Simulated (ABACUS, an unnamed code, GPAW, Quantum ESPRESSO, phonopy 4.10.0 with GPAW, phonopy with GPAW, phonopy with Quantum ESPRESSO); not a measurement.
# Na3TeBr (Pm-3m): zone-centre modes from displaced atoms, part 2 of 2

Wanted: relaxed cell and Γ modes of Na3TeBr (Pm-3m), from more than one program.

Quantum ESPRESSO 7.5; DFT PBEsol, scalar-relativistic, plane waves, PseudoDojo norm-conserving pseudopotentials (first level; the others are named where they enter).

So far. Step 5 (Force constants by phonopy, Quantum ESPRESSO PBEsol): The lowest optical mode at Γ is imaginary, 54i cm⁻¹. Step 6 (Forces on displaced atoms, GPAW LDA): The largest force components lie between 0.0078 and 0.052 eV/Å.

The structure was built from a prototype and need not be the compound's stable phase.

### 7. Force constants by phonopy, GPAW LDA

Level of this step: DFT LDA, scalar-relativistic, plane waves, GPAW PAW setups (phonopy 4.10.0 with GPAW).

Input file phonons.py:

```python
import numpy as np
import phonopy

ph = phonopy.load('phonopy_disp.yaml', produce_fc=False, is_nac=False)
f = np.load('forces.npy')
ph.forces = f - f.mean(axis=1, keepdims=True)
ph.produce_force_constants()
ph.symmetrize_force_constants()
ph.run_qpoints([[0, 0, 0]])
print('THz', np.round(ph.qpoints.frequencies[0], 3))
ph.set_irreps([0, 0, 0], degeneracy_tolerance=0.05)
ph.show_irreps()
```

On the command line:

```bash
$ python phonons.py
```

What it wrote:

```text
THz [-1.994 -1.994 -1.994 -0.927 -0.927 -0.927 -0.    -0.     0.     2.084
  2.084  2.084  5.186  5.186  5.186]

-------------------------------
  Irreducible representations
-------------------------------
q-point: [0. 0. 0.]
Point group: m-3m
Point group at q-point: m-3m

Original rotation matrices:

     1         2         3         4         5         6
 --------  --------  --------  --------  --------  --------
  1  0  0  -1  0  0   0 -1  0   0  1  0  -1  0  0   1  0  0
  0  1  0   0 -1  0   1  0  0  -1  0  0   0 -1  0   0  1  0
  0  0  1   0  0 -1   0  0  1   0  0 -1   0  0  1   0  0 -1

     7         8         9        10        11        12
 --------  --------  --------  --------  --------  --------
  0  1  0   0 -1  0   1  0  0  -1  0  0   0 -1  0   0  1  0
 -1  0  0   1  0  0   0 -1  0   0  1  0  -1  0  0   1  0  0
  0  0  1   0  0 -1   0  0 -1   0  0  1   0  0 -1   0  0  1

    13        14        15        16        17        18
 --------  --------  --------  --------  --------  --------
 -1  0  0   1  0  0   0  1  0   0 -1  0   0  0  1   0  0 -1
  0  1  0   0 -1  0   1  0  0  -1  0  0   1  0  0  -1  0  0
  0  0 -1   0  0  1   0  0 -1   0  0  1   0  1  0   0 -1  0

    19        20        21        22        23        24
 --------  --------  --------  --------  --------  --------
  0  0  1   0  0 -1   0  0  1   0  0 -1   0  0  1   0  0 -1
  0 -1  0   0  1  0  -1  0  0   1  0  0   0  1  0   0 -1  0
  1  0  0  -1  0  0   0 -1  0   0  1  0  -1  0  0   1  0  0

    25        26        27        28        29        30
 --------  --------  --------  --------  --------  --------
  0  0 -1   0  0  1   0  0 -1   0  0  1   0  0 -1   0  0  1
  1  0  0  -1  0  0   0 -1  0   0  1  0  -1  0  0   1  0  0
  0 -1  0   0  1  0  -1  0  0   1  0  0   0  1  0   0 -1  0

    31        32        33        34        35        36
 --------  --------  --------  --------  --------  --------
  0  0 -1   0  0  1   0  1  0   0 -1  0   1  0  0  -1  0  0
[...]
37        38        39        40        41        42
 --------  --------  --------  --------  --------  --------
[...]
43        44        45        46        47        48
 --------  --------  --------  --------  --------  --------
[...]
Transformation matrix:

 1.000  0.000  0.000
 0.000  1.000  0.000
 0.000  0.000  1.000

Rotation matrices after transformation matrix:

     E         i        C4        S4       C4^2       sgh
 --------  --------  --------  --------  --------  --------
[...]
C4        S4       C4^2       sgh       C2        sgd
 --------  --------  --------  --------  --------  --------
[...]
C4^2       sgh       C2        sgd       C3        S6
 --------  --------  --------  --------  --------  --------
[...]
C2        sgd       C3        S6        C4        S4
 --------  --------  --------  --------  --------  --------
[...]
C3        S6        C2        sgd       C3        S6
 --------  --------  --------  --------  --------  --------
[...]
C4        S4        C3        S6        C4        S4
 --------  --------  --------  --------  --------  --------
[...]
0  1  0   0 -1  0   0  0  1   0  0 -1   0  0  1   0  0 -1
  1  0  0  -1  0  0   1  0  0  -1  0  0   0 -1  0   0  1  0

    C3        S6        C2        sgd       C3        S6
 --------  --------  --------  --------  --------  --------
  0 -1  0   0  1  0  -1  0  0   1  0  0   0 -1  0   0  1  0
  0  0  1   0  0 -1   0  0  1   0  0 -1   0  0 -1   0  0  1
 -1  0  0   1  0  0   0  1  0   0 -1  0   1  0  0  -1  0  0

    C2        sgd       C3        S6        C4        S4
 --------  --------  --------  --------  --------  --------
 -1  0  0   1  0  0   0  1  0   0 -1  0   1  0  0  -1  0  0
  0  0 -1   0  0  1   0  0 -1   0  0  1   0  0 -1   0  0  1
  0 -1  0   0  1  0  -1  0  0   1  0  0   0  1  0   0 -1  0

Character table:

  1 (  -1.994): T1u
    ( 3,   0.0) ( 3, 180.0) ( 1,   0.0) ( 1, 180.0) ( 1, 180.0) ( 1,   0.0)
    ( 1,   0.0) ( 1, 180.0) ( 1, 180.0) ( 1,   0.0) ( 1, 180.0) ( 1,   0.0)
    ( 1, 180.0) ( 1,   0.0) ( 1, 180.0) ( 1,   0.0) ( 0,   0.0) ( 0,   0.0)
    ( 1, 180.0) ( 1,   0.0) ( 0,   0.0) ( 0,   0.0) ( 1,   0.0) ( 1, 180.0)
    ( 0,   0.0) ( 0,   0.0) ( 1, 180.0) ( 1,   0.0) ( 0,   0.0) ( 0,   0.0)
    ( 1,   0.0) ( 1, 180.0) ( 0,   0.0) ( 0,   0.0) ( 1,   0.0) ( 1, 180.0)
    ( 0,   0.0) ( 0,   0.0) ( 1, 180.0) ( 1,   0.0) ( 0,   0.0) ( 0,   0.0)
    ( 1, 180.0) ( 1,   0.0) ( 0,   0.0) ( 0,   0.0) ( 1,   0.0) ( 1, 180.0)

  4 (  -0.927): T2u
    ( 3,   0.0) ( 3, 180.0) ( 1, 180.0) ( 1,   0.0) ( 1, 180.0) ( 1,   0.0)
    ( 1, 180.0) ( 1,   0.0) ( 1, 180.0) ( 1,   0.0) ( 1,   0.0) ( 1, 180.0)
    ( 1, 180.0) ( 1,   0.0) ( 1,   0.0) ( 1, 180.0) ( 0,   0.0) ( 0,   0.0)
    ( 1,   0.0) ( 1, 180.0) ( 0,   0.0) ( 0,   0.0) ( 1, 180.0) ( 1,   0.0)
    ( 0,   0.0) ( 0,   0.0) ( 1,   0.0) ( 1, 180.0) ( 0,   0.0) ( 0,   0.0)
    ( 1, 180.0) ( 1,   0.0) ( 0,   0.0) ( 0,   0.0) ( 1, 180.0) ( 1,   0.0)
    ( 0,   0.0) ( 0,   0.0) ( 1,   0.0) ( 1, 180.0) ( 0,   0.0) ( 0,   0.0)
    ( 1,   0.0) ( 1, 180.0) ( 0,   0.0) ( 0,   0.0) ( 1, 180.0) ( 1,   0.0)

  7 (  -0.000): T1u
[...]
10 (   2.084): T1u
[...]
13 (   5.186): T1u
    ( 3,   0.0) ( 3, 180.0) ( 1,   0.0) ( 1, 180.0) ( 1, 180.0) ( 1,   0.0)
    ( 1,   0.0) ( 1, 180.0) ( 1, 180.0) ( 1,   0.0) ( 1, 180.0) ( 1,   0.0)
    ( 1, 180.0) ( 1,   0.0) ( 1, 180.0) ( 1,   0.0) ( 0,   0.0) ( 0,   0.0)
    ( 1, 180.0) ( 1,   0.0) ( 0,   0.0) ( 0,   0.0) ( 1,   0.0) ( 1, 180.0)
    ( 0,   0.0) ( 0,   0.0) ( 1, 180.0) ( 1,   0.0) ( 0,   0.0) ( 0,   0.0)
    ( 1,   0.0) ( 1, 180.0) ( 0,   0.0) ( 0,   0.0) ( 1,   0.0) ( 1, 180.0)
    ( 0,   0.0) ( 0,   0.0) ( 1, 180.0) ( 1,   0.0) ( 0,   0.0) ( 0,   0.0)
    ( 1, 180.0) ( 1,   0.0) ( 0,   0.0) ( 0,   0.0) ( 1,   0.0) ( 1, 180.0)
```

Numbers from this step:

```
highest optical zone-centre mode (no LO-TO term) : 173.0 cm⁻¹
lowest optical zone-centre mode                  : -66.51 cm⁻¹
```

No LO-TO term; unit eigenvectors of the mass-weighted matrix. Modes at Γ, with each element's share of the kinetic energy (negative means imaginary):

```tsv
mode	frequency (cm⁻¹)	symmetry	Br %	Te %	Na %
1	-66.5	T1u	51	2	47
2	-66.5	T1u	51	2	47
3	-66.5	T1u	51	2	47
4	-30.9	T2u	0	0	100
5	-30.9	T2u	0	0	100
6	-30.9	T2u	0	0	100
7	0.0	T1u	29	46	25
8	0.0	T1u	29	46	25
9	0.0	T1u	29	46	25
10	69.5	T1u	20	40	40
11	69.5	T1u	20	40	40
12	69.5	T1u	20	40	40
13	173.0	T1u	0	12	88
14	173.0	T1u	0	12	88
15	173.0	T1u	0	12	88
```

Displacements in mode 3 (-66.5 cm⁻¹), the largest set to 1:
```
Br1 -0.02  0.79  0.34
Te2  0.00 -0.11 -0.05
Na3  0.02 -1.00 -0.06
Na4  0.02 -0.14 -0.43
Na5  0.00 -1.00 -0.43
```

Displacements in mode 15 (173.0 cm⁻¹), the largest set to 1:
```
Br1  0.00 -0.01  0.00
Te2  0.00 -0.16 -0.04
Na3  0.00 -0.04  0.25
Na4  0.00  1.00 -0.01
Na5  0.00 -0.04 -0.01
```

The highest optical mode goes from 196 cm⁻¹ in the first level to 173 cm⁻¹ in the same cell.

### 8. The two compared: Quantum ESPRESSO PBEsol PseudoDojo 76 and GPAW LDA 650

Both runs label their modes, so like is set beside like.

Numbers from this step:

```yaml
root_mean_square_difference: 53.88 cm⁻¹
largest_difference: 104.0 cm⁻¹
```

Optical modes, paired by symmetry label. Frequencies side by side, by row:

```tsv
q (reciprocal lattice)	mode	Quantum ESPRESSO PBEsol PseudoDojo 76 (cm⁻¹)	GPAW LDA 650 (cm⁻¹)
0 0 0	1	-54.25	-66.51
0 0 0	2	-54.25	-66.51
0 0 0	3	-54.25	-66.51
0 0 0	7	73.1	-30.91
0 0 0	8	73.1	-30.91
0 0 0	9	73.1	-30.91
0 0 0	10	80.1	69.52
0 0 0	11	80.1	69.52
0 0 0	12	80.1	69.52
0 0 0	13	196	173
0 0 0	14	196	173
0 0 0	15	196	173
```

The largest difference on the solved modes is 104.0 cm⁻¹, 53 % of the first level's highest frequency, on a mode that goes from 73 to 31i cm⁻¹.

### 9. The ladder

Results are set side by side.

Optical modes at the zone centre, no LO-TO term. Levels:

```tsv
level	volume (Å³/atom)	highest (cm⁻¹)	median (cm⁻¹)	lowest optical (cm⁻¹)	imaginary modes
Quantum ESPRESSO PBEsol PseudoDojo 76	46.23	196	76.6	-54.2	3
GPAW LDA 650	46.23	173	19.3	-66.5	6
```

The highest mode spans 173.0 to 196.0 cm⁻¹ over the rows.

### 10. Summary of results

- highest and lowest optical mode, Quantum ESPRESSO PBEsol PseudoDojo 76: 196 and -54 cm⁻¹
- highest and lowest optical mode, GPAW LDA 650: 173 and -66 cm⁻¹
- highest optical zone-centre mode (no LO-TO term) (first level): 196 cm⁻¹

In words: With Quantum ESPRESSO PBEsol the optical modes of Na3TeBr at the zone centre run from 54i to 196 cm⁻¹, so the structure is a saddle point at this level. Without the LO-TO term the highest polar mode is the transverse one. In the first level's cell, GPAW LDA 650 misses Quantum ESPRESSO PBEsol PseudoDojo 76 by 27 % of its highest frequency (root mean square). Imaginary modes count as negative numbers here; near zero a small change of the force constants moves a frequency far, so these shares overstate differences in soft modes and another measure could rank the levels otherwise. No phonons were obtained from ABACUS PBEsol. Every level has imaginary modes at the zone centre, so this structure is a saddle point. No LO-TO term was added to the displaced-cell results, so polar modes near Γ lack their splitting. These are harmonic frequencies in the cell as listed, which was not relaxed: anharmonic shifts and linewidths are left out, and soft modes can hang on that cell. Spin-orbit coupling is left out, which can matter for the heavy elements here. The unnamed code's run uses PAW files made for PBE under another functional. The structure is a hypothetical one, built on a prototype.

Measured cost of this study's runs, whether or not they are used above (Na3TeBr, 5 atoms, k-mesh 4×4×4), on shared hosts:

| program | run | level | cutoff | supercell | hardware | wall time |
| --- | --- | --- | --- | --- | --- | --- |
| unnamed code | SCF | PBEsol | 420 eV | – | 2 threads of Intel Xeon 6975P-C (Granite Rapids) | 1.3 s |

[Host names and launcher messages were left out of these logs when they were recorded.]

[Logs are printed without paths, hosts, clocks, repeated set-up lines and the standing remarks that a program may print on its own settings, such as how far it seeks lower states.]

[Hosts, paths, dates, database ids (printed as entryN), source tags and the programs' standing remarks are cut or masked in the printed files.]
